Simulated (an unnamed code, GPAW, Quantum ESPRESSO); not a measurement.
# Effective band structure of K2BrCl (Br on 50 % of the Cl sites, one arrangement), part 7 of 8

Wanted: the spectral function A(k,E) of K2BrCl (Br on 50 % of the Cl sites, one arrangement) along the parent's path.

unnamed code, Quantum ESPRESSO 7.5 and GPAW 26.7.0; DFT, LDA, plane-wave PAW, default files, scalar-relativistic (the session's first sound run).

So far, gap on the k-mesh (eV): step 3 (effective bands, LDA) 4.22; step 4 (with spin–orbit coupling, LDA spin-orbit) 4.09; step 5 (the same cell in Quantum ESPRESSO) 4.22.

The structure was built from a prototype and need not be the compound's stable phase.

**8. GPAW, plane waves**

This step: DFT, LDA, PAW datasets of GPAW, plane waves, scalar-relativistic (GPAW 26.7.0).

GPAW, with its own PAW datasets and plane waves, is a further check on the main run's cell.

File run.py:

```python
import json
import numpy as np
from ase import Atoms
from ase.parallel import paropen
from gpaw import GPAW, PW, FermiDirac, Mixer, MixerDif, setup_paths

atoms = Atoms(['K', 'K', 'K', 'K', 'K', 'K', 'K', 'K', 'Br', 'Cl', 'Cl', 'Cl', 'Br', 'Br', 'Br', 'Cl'],
              cell=[[0.0, -6.44647, -6.44647], [6.44647, 6.44647, 0.0], [6.44647, 0.0, 6.44647]],
              scaled_positions=[[0.489127, -0.003624, -0.003624], [0.496376, 0.503624, -0.010873], [0.496376, -0.010873, 0.503624], [0.496376, 0.503624, 0.503624], [0.003624, -0.003624, -0.003624], [0.003624, 0.510873, -0.003624], [0.003624, -0.003624, 0.510873], [0.010873, 0.503624, 0.503624], [0.25, 0.25, 0.25], [0.25, 0.75, 0.25], [0.25, 0.25, 0.75], [0.25, 0.75, 0.75], [0.75, 0.25, 0.25], [0.75, 0.75, 0.25], [0.75, 0.25, 0.75], [0.75, 0.75, 0.75]],
              pbc=(True, True, True))
params = dict(mode=PW(420),
              xc='LDA',
              kpts={'size': (4, 4, 4), 'gamma': True},
              occupations=FermiDirac(0.02),
              nbands=-27,
              maxiter=200,
              txt='gs.txt')
atoms.calc = calc = GPAW(**params)
atoms.get_potential_energy()
ef = calc.get_fermi_level()
nk, ns = len(calc.get_ibz_k_points()), calc.get_number_of_spins()
out = dict(free=atoms.get_potential_energy(force_consistent=True), ef=ef, nel=calc.get_number_of_electrons(), cell=atoms.cell[:], frac=atoms.get_scaled_positions(wrap=False),
           eig=[[calc.get_eigenvalues(k, s) for k in range(nk)] for s in range(ns)], forces=atoms.get_forces(apply_constraint=False))
out['site_potential'] = calc.get_atomic_electrostatic_potentials()
dos = calc.dos(shift_fermi_level=False)
e = ef + np.arange(-30, 12, 0.05)
out['e'], out['dos'] = e - ef, dos.raw_dos(e, width=0.1)
kpts = [[0.0, 0.0, 0.0], [-0.1, 0.1, 0.0], [-0.2, 0.2, 0.0], [-0.3, 0.3, 0.0], ..., [0.0, 0.125, 0.125]]  # list cut here
bands = calc.fixed_density(kpts=kpts, symmetry='off', txt='bands.txt', convergence={'bands': -6})
out['band_e'] = [[bands.get_eigenvalues(k, s) for k in range(len(kpts))] for s in range(ns)]
bands.write('bands.gpw', mode='all')
with paropen('out.json', 'w') as f:
    json.dump(out, f, default=lambda a: a.tolist())
```

Started as:

```sh
$ OMP_NUM_THREADS=1 mpirun -n 4 gpaw python run.py > run.log
```

What it wrote:

```text
__  _  _
 | _ |_)|_||  |
 |__||  | ||/\| - 26.7.0

units:  Angstrom and eV
cores:  4
OpenMP: True

Versions:

Paths:

Git-hashes:

OMP_NUM_THREADS: 1

Environment variables:
  GPAW_CPUPY:          False
  GPAW_DEBUG:          False
  GPAW_MPI_BACKEND:    cgpaw
  GPAW_MPI_OPTIONS:    None
  GPAW_NO_C_EXTENSION: False
  GPAW_NO_GPU_MPI:     False
  GPAW_TRACE:          False
  GPAW_USE_GPUS:       False

Input parameters:
  mode=PW(ecut=420.0),
  kpts=MonkhorstPack(size=(4, 4, 4), gamma=True),
  maxiter=200,
  nbands=-27,
  occupations=Occupations(name='fermi-dirac', width=0.02, fixmagmom=False),
  xc=XC(name='LDA')

Diagonalizing LCAO Hamiltonian
Converting LCAO to pw mode

                           K       Cl
                 K
                         Cl

                   K       Cl
                 Br      K       Cl
         K
               K       Br

                         Br
                 K
       K       Br

Atoms  # Å, Bohr magnetons
|    | symbol |         x |         y |         z |    initial magnetic moments |
|----|--------|-----------|-----------|-----------|-----------------------------|
|  0 |      K | -0.046724 | -3.176505 | -3.176505 | ( 0.0000,  0.0000,  0.0000) |
|  1 |      K |  3.176505 |  0.046724 | -3.269965 | ( 0.0000,  0.0000,  0.0000) |
|  2 |      K |  3.176505 | -3.269965 |  0.046724 | ( 0.0000,  0.0000,  0.0000) |
[...]
|  6 |      K |  3.269965 | -0.046724 |  3.269965 | ( 0.0000,  0.0000,  0.0000) |
|  7 |      K |  6.493194 |  3.176505 |  3.176505 | ( 0.0000,  0.0000,  0.0000) |
|  8 |     Br |  3.223235 |  0.000000 |  0.000000 | ( 0.0000,  0.0000,  0.0000) |
|  9 |     Cl |  6.446470 |  3.223235 |  0.000000 | ( 0.0000,  0.0000,  0.0000) |
| 10 |     Cl |  6.446470 |  0.000000 |  3.223235 | ( 0.0000,  0.0000,  0.0000) |
| 11 |     Cl |  9.669705 |  3.223235 |  3.223235 | ( 0.0000,  0.0000,  0.0000) |
| 12 |     Br |  3.223235 | -3.223235 | -3.223235 | ( 0.0000,  0.0000,  0.0000) |
| 13 |     Br |  6.446470 | -0.000000 | -3.223235 | ( 0.0000,  0.0000,  0.0000) |
| 14 |     Br |  6.446470 | -3.223235 | -0.000000 | ( 0.0000,  0.0000,  0.0000) |
| 15 |     Cl |  9.669705 | -0.000000 | -0.000000 | ( 0.0000,  0.0000,  0.0000) |

Unit cell  # Å
| periodic |        x |         y |         z |  lengths |     angles |
|----------|----------|-----------|-----------|----------|------------|
|      yes | 0.000000 | -6.446470 | -6.446470 | 9.116685 |  60.000000 |
|      yes | 6.446470 |  6.446470 |  0.000000 | 9.116685 | 120.000000 |
|      yes | 6.446470 |  0.000000 |  6.446470 | 9.116685 | 120.000000 |

Number of symmetries: 6
Symmetry operations  # r_c * U_cc + t_c -> r_c
|   | kind |            matrix            |
|---|------|------------------------------|
[...]
core: 1.49  # [Å]
    projectors
    | kind |    occ | energy [eV] | rcut [Å] |
    |------|--------|-------------|----------|
    |   3s |  2.000 |     -20.688 |    0.794 |
    |   3p |  5.000 |      -8.701 |    0.794 |
    |    s |        |       6.523 |    0.794 |
    |    p |        |      18.511 |    0.794 |
    |    d |        |       0.000 |    0.794 |

    Using partial waves for Cl as LCAO basis

Reference energy: -464052.055970  # eV

eigensolver:
  PPCG
  Converge bands: occupied
  niter=2

density mixing:
  MSR1-Mixer
  Pratt-step length: 0.05
  Maximum mixing coefficient: 0.75
  Old densities: 10
  SVD Regularization: 0.005
  Good broyden scale: 1.0
  Trust region scale: 1.0
  Backstep threshold: 4.0
  History deletion threshold: 6.0
  Fourier metric: weight=20.0, sigma=0.015

occupation numbers:
  Fermi-Dirac:
    width: 0.0200  # eV

poisson solver:
  ecut: 3360.0  # eV

xc functional:
  name: None

convergence criteria:
- Maximum [total energy] change in last 3 cyles: 0.0005 eV / valence electron
- Maximum integral of absolute [dens]ity change: 0.0001 electrons / valence electron
- Maximum integral of absolute [eigenst]ate change: 4e-08 eV^2 / valence electron
maximum number of iterations: 200

SCF iterations
|iter     |      energy | eigst |  dens |
|---------|-------------|-------|-------|
|iter:   1|  -59.103226 | -0.13 |       |
|iter:   2|  -59.013279 | -1.90 | -1.31 |
|iter:   3|  -57.915423 | -1.68 | -1.36 |
|iter:   4|  -57.867586 | -2.53 | -1.75 |
|iter:   5|  -57.869226c| -4.02 | -2.24 |
|iter:   6|  -57.869280c| -5.13 | -3.32 |
|iter:   7|  -57.869278c| -6.26 | -3.74 |
|iter:   8|  -57.869279c| -7.49c| -4.09c|

Converged in 8 steps
Energy contributions relative to reference atoms: (reference = -464052.055970)

Energy contributions:
  Kinetic:          13.799225
  Coulomb:         -12.317479
  Zero:             -5.184467
  External:          0.000000
  Xc:              -54.166558
  Entropy:          -0.000000
  Spinorbit:         0.000000
  ----------------------------
  Free energy:     -57.869279
  Extrapolated:    -57.869279

dipole moment: (176.789688, 176.789686, 176.789686)  # |e|*Ang

Fermi level: 1.450
Eigenvalues  # (at kpt = [0.000, 0.000, 0.000])
| band index |      eig [eV] | occ [0-2] |
|------------|---------------|-----------|
|          0 |       -27.696 |     2.000 |
|        ... |               |           |
|         56 |        -0.720 |     2.000 |
|         57 |        -0.720 |     2.000 |
[...]
|         71 |         6.157 |     0.000 |
|        ... |               |           |
|         90 |        10.006 |     0.000 |

Gap: 4.230 eV
Transition (v -> c):
  (s=0, k=0, n=63, [0.00, 0.00, 0.00]) -> (s=0, k=0, n=64, [0.00, 0.00, 0.00])
No difference between direct/indirect transitions

Forces  # eV/Ang
|        x |        y |        z |
|----------|----------|----------|
| -0.00971 |  0.00987 |  0.00987 |  # K    0
| -0.00971 |  0.00963 | -0.00971 |  # K    1
| -0.00971 | -0.00971 |  0.00963 |  # K    2
[...]
| -0.00002 |  0.00020 | -0.00002 |  # Br  14
|  0.00051 | -0.00048 | -0.00048 |  # Cl  15

```

The run was cut off at its time limit.

(Continued in part 8 of 8.)

[Logs are printed without paths, hosts, clocks, repeated set-up lines and the standing remarks that a program may print on its own settings, such as how far it seeks lower states.]

[Hosts, paths, dates, database ids (printed as entryN), source tags and the programs' standing remarks are cut or masked in the printed files.]

[Maps of the electrostatic potential energy from the unnamed code leave out the sawtooth potential of an applied field or a dipole correction, so their vacuum need not be flat; work functions include it.]
